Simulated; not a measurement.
Rows from a G0W0 calculation on H6PbCI3N (CH3NH3PbI3) (G0W0 on PBEsol, plane waves, PAW; 4×4×4 mesh, 799 empty bands, screening to 130 eV), in eV. Spin-orbit coupling is left out.

The structure was built from a prototype and need not be the compound's stable phase.

```
row                         k  band  start       Σx  Σc at the solution      Vxc
  A  (-0.500, -0.500, -0.500)    c1  5.421   -8.824              -3.219  -12.317
  B  (-0.500, -0.500, -0.500)    v1  3.751  -16.683               0.448  -15.695
  C  (-0.500, -0.500, -0.500)    c2  5.501   -8.587              -3.272  -12.159
  D  (-0.500, -0.500, -0.500)    c3  5.780   -8.976              -3.251  -12.505
  E  (-0.500, -0.500, -0.500)    v3  3.032  -17.258               1.938  -14.367
  F  (-0.500, -0.500, -0.500)    v2  3.054  -17.314               1.900  -14.482
```

Question: Work out each quasiparticle level and how far it moved.

The quasiparticle equation reads E = start + Σx + Σc(E) − Vxc.

```
row  E (eV)  shift (eV)
  A   5.694      +0.274
  B   3.212      −0.540
  C   5.802      +0.301
  D   6.058      +0.278
  E   2.078      −0.954
  F   2.122      −0.932
```

The gap over the computed points goes from 1.67 eV to 2.48 eV.

Limits: not at the basis limit; no spin-orbit coupling.

Measured cost: 6 min on 1 × NVIDIA H100 80GB HBM3 (shared by up to 6 runs) with 3 threads of AMD EPYC 7R13 (Zen 3), shared host (G0W0, PBEsol, H6PbCI3N, 12 atoms, k-mesh 4×4×4, cutoff 420 eV, 799 empty bands, screening cutoff 130 eV, contour deformation).

[Paths, hosts, dates, memory and timing lines, banners, echoed tables and standing remarks are left out of the program output.]

[Logs are printed without paths, hosts, clocks, repeated set-up lines and the standing remarks that a program may print on its own settings, such as how far it seeks lower states.]

[Runs of the session that timed out or met a known fault of the program may be left out.]

[Cells called generated may have been cut or substituted from an entry of the Crystallography Open Database or the Materials Project.]

[Hosts, paths, dates, database ids (printed as entryN), source tags and the programs' standing remarks are cut or masked in the printed files.]
